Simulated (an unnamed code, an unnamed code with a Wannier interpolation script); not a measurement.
**GaN (honeycomb monolayer): what limits a Wannier interpolation of GW**

Aim: vary the Wannier model and the GW settings for GaN (honeycomb monolayer) and see what the interpolated bands lose.

Main program and level: unnamed code; maximally localised Wannier functions, PBE, plane waves, PAW.

Most raw output is cut from this account.

## (1) The starting structure

The cell holds 2 atoms: 1 Ga and 1 N. Cell: a = 3.212 Å, b = 3.212 Å, c = 23.200 Å, α = 90.0°, β = 90.0°, γ = 120.0°. Vacuum lies along c.

The structure was relaxed with PBE. The structure was generated from a model, not taken from a measurement. The runs that relaxed it are not among those shown. The default PAW set here is soft_2. Its files were made with PBE. The Coulomb interaction is cut off across the vacuum.

## (2) Wannier model on 24×24×1

Localised functions give a small Hamiltonian that interpolates between mesh points at no cost.

Contents of input.yaml:

```yaml
crystal:
  lattice:
    - [3.2121510414, 0.0, 0.0]
    - [-1.6060755207, 2.7818044026, 0.0]
    - [0.0, 0.0, 23.2]
  atoms:
    - { symbol: Ga, position: [0.3333333333, 0.6666666667, 0.4999999338] }
    - { symbol: "N", position: [0.6666666667, 0.3333333333, 0.5000000662] }
  periodic: [true, true, false]
kpoints:
  mp_grid: { grid: [12, 12, 1] }
hamiltonian:
  xc: pbe
scf:
  occupations: { method: fixed }
  n_extra_bands: 101
output:
  wannier:
    kmesh: [24, 24, 1]
    projections:
      - { species: Ga, l: s, shell: 4 }
      - { species: Ga, l: p, shell: 4 }
      - { species: "N", l: p, shell: 2 }
    minimise: true
    write_hr: true
    seedname: w
    conv_tol: 1.0e-07
    max_iter: 4000
    disentanglement:
      window: [-11.52, 10.59]
      frozen_window: [-11.52, -0.24]
      conv_tol: 1.0e-08
```

Launch:

```
$ dft run input.yaml --threads 12 --pin off --max-ram 27648MiB --backend cpu --events-out ev --progress --plain --runs-dir out
```

Elapsed: 16 s, on 12 threads of Intel Xeon 6975P-C (Granite Rapids), shared host; peak memory 4.8 GiB; 2.5 min of CPU time.

Numbers from this step:

| Item | Value |
| --- | --- |
| gauge-invariant spread | 14.51 Å² |
| diagonal spread | 0.1053 Å² |
| off-diagonal spread | 2.221 Å² |
| total spread | 16.84 Å² |
| least projectability | 0.2533 |
| localisation steps | 43 |
| disentanglement steps | 652 |
| r.m.s. interpolation error | 1.05e-4 eV |
| r.m.s. error near the gap | 1.33e-4 eV |

Near the gap the model misses directly solved bands by 0.1 meV r.m.s. and by 1 meV at most in the window tested. This tests the starting bands, not the corrections carried with them.

## (3) Wannier model on 12×12×1

input.yaml: that of step 2 with these lines changed.

```diff
@@ -18,3 +18,3 @@
   wannier:
-    kmesh: [24, 24, 1]
+    kmesh: [12, 12, 1]
     projections:
```

Run time: 7.7 s. Hardware: 12 threads; peak memory 1.6 GiB.

Numbers from this step:

```
gauge-invariant spread     : 13.70 Å²
diagonal spread            : 0.1047 Å²
off-diagonal spread        : 2.229 Å²
total spread               : 16.03 Å²
least projectability       : 0.2585
localisation steps         : 42
disentanglement steps      : 220
r.m.s. interpolation error : 6.38e-4 eV
r.m.s. error near the gap  : 7.94e-4 eV
```

Near the gap the model misses directly solved bands by 0.8 meV r.m.s. and by 4 meV at most in the window tested. This tests the starting bands, not the corrections carried with them.

Frozen up to 5.05 eV; above it the model need not follow the bands. Electronic bands along the path, in eV, zero at the valence-band top; v1 is the highest filled band, c1 the lowest empty one:

```tsv
point	v3	v2	v1	c1	c2	c3	c4
Γ	-2.57	-0.30	-0.30	2.15	4.77	10.93	10.93
halfway	-3.51	-1.66	-1.26	4.16	5.42	8.83	13.11
M	-6.07	-2.08	-0.34	4.77	5.24	8.64	15.39
halfway	-5.86	-3.15	-0.19	4.92	6.42	8.82	13.16
K	-5.55	-4.24	0.00	5.07	7.38	9.49	11.30
halfway	-3.89	-1.93	-1.39	4.75	5.46	8.78	13.14
Γ	-2.57	-0.30	-0.30	2.15	4.77	10.93	10.93
```

The same for Kohn-Sham, solved directly:

```tsv
point	v3	v2	v1	c1	c2	c3	c4
Γ	-2.57	-0.30	-0.30	2.15	4.77	5.15	5.92
M	-6.07	-2.08	-0.34	4.77	5.23	8.25	9.23
K	-5.55	-4.24	0.00	5.07	7.38	8.87	9.34
Γ	-2.57	-0.30	-0.30	2.15	4.77	5.15	5.92
```

## (4) A faulty Wannier input

input.yaml: that of step 3 with these lines changed.

```diff
@@ -19,6 +19,3 @@
     kmesh: [12, 12, 1]
-    projections:
-      - { species: Ga, l: s, shell: 4 }
-      - { species: Ga, l: p, shell: 4 }
-      - { species: "N", l: p, shell: 2 }
+    projections: [{ species: "N", l: p, shell: 2 }]
     minimise: true
```

The job ended after 8 s (12 threads; peak memory 1.6 GiB).

The run ended with an error after its SCF cycle had converged; no result of it is taken.

The program's message: “Error: <dir> frozen window holds 5 > num_wann = 3 bands at ik = 0 (ik counts from 0, the k-points of the .win, .mmn and .eig files from 1)”

The fault put into this input: trial orbitals that do not span the target bands.

## (5) G0W0: 12×12×1 mesh, 336 empty bands, screening to 80 eV

G0W0 replaces the xc potential by the self-energy, built once from these orbitals. Only a window of levels is corrected, while the sums run over the empty bands that the input names.

This step: G0W0 on PBE, plane waves, PAW.

input.yaml, the sections that differ from step 4:

```yaml
scf:
  occupations: { method: fixed }
gw:
  n_empty_bands: 336
  ecut_chi: 80.0
  qp_bands: [v3, c2]
  screening: { model: contour_deformation }
# crystal, kpoints, hamiltonian: as in step 4
# output: removed
```

It took 3.3 min on 12 threads; peak memory 5.6 GiB.

The G0W0 gap on the mesh is 4.186 eV.

## (6) G0W0: 6×6×1 mesh, 336 empty bands, screening to 80 eV

input.yaml: that of step 5 with these lines changed.

```diff
@@ -10,3 +10,3 @@
 kpoints:
-  mp_grid: { grid: [12, 12, 1] }
+  mp_grid: { grid: [6, 6, 1] }
 hamiltonian:
```

The job ended after 19 s (12 threads; peak memory 3.5 GiB).

The G0W0 gap on the mesh is 4.113 eV.

## (7) G0W0: 12×12×1 mesh, 156 empty bands, screening to 48 eV, plasmon pole

input.yaml, the sections that differ from step 6:

```yaml
kpoints:
  mp_grid: { grid: [12, 12, 1] }
gw:
  n_empty_bands: 156
  ecut_chi: 48
  qp_bands: [v3, c2]
  screening: { model: godby_needs }
# crystal, hamiltonian, scf: as in step 6
```

The job ended after 41 s (12 threads; peak memory 2.4 GiB; 6.9 min of CPU time).

The G0W0 gap on the mesh is 4.135 eV.

## (8) Interpolated results

Times are wall times on 12 threads of Intel Xeon 6975P-C (Granite Rapids), shared host, good to a factor of about two.

```tsv
GW mesh	empty bands	cutoff (eV)	frequency	gap on mesh (eV)	gap over zone (eV)	direct gap (eV)	valence width (eV)	GW time
12×12×1	336	80	contour deformation	4.186	4.186	4.475	6.181	3.3 min
6×6×1	336	80	contour deformation	4.113	4.115	4.415	6.182	19 s
12×12×1	156	48	plasmon pole	4.135	4.135	4.308	6.502	41 s
```

## (9) What came out

```
12×12×1 mesh, 336 empty bands, screening to 80 eV               : 4.19 eV
6×6×1 mesh, 336 empty bands, screening to 80 eV                 : 4.11 eV
12×12×1 mesh, 156 empty bands, screening to 48 eV, plasmon pole : 4.14 eV
```

What this shows: The largest change, −0.07 eV in the gap over the zone, comes with 6×6×1 mesh, 336 empty bands, screening to 80 eV. The first run is a reference, not a converged one, and where a row moves several settings no single cause can be named. Rows on another GW mesh add that mesh's corrections to the bands of the one model. Coarser Wannier mesh (12×12×1): the miss near the gap goes from under 1 (the model on 24×24×1) to under 1 meV and the total spread from 16.8 to 16.0 Å². With 6×6×1 mesh, 336 empty bands, screening to 80 eV the gap over the zone moves by −0.07 eV and that on the mesh by −0.07 eV. With 12×12×1 mesh, 156 empty bands, screening to 48 eV, plasmon pole the gap over the zone moves by −0.05 eV and that on the mesh by −0.05 eV. Gaps over the zone and on the mesh differ where an edge lies off the mesh, or where a GW run starts from another density: the starting gap over the zone is 2.154 eV, on the GW meshes it is 2.154 eV and 2.152 eV. The many-body steps are scalar-relativistic: spin-orbit coupling is not in them.

[Paths, hosts, dates, memory and timing lines, banners, echoed tables and standing remarks are left out of the program output.]

[Logs are printed without paths, hosts, clocks, repeated set-up lines and the standing remarks that a program may print on its own settings, such as how far it seeks lower states.]

[Runs of the session that timed out or met a known fault of the program may be left out.]

[Hosts, paths, dates, database ids (printed as entryN), source tags and the programs' standing remarks are cut or masked in the printed files.]
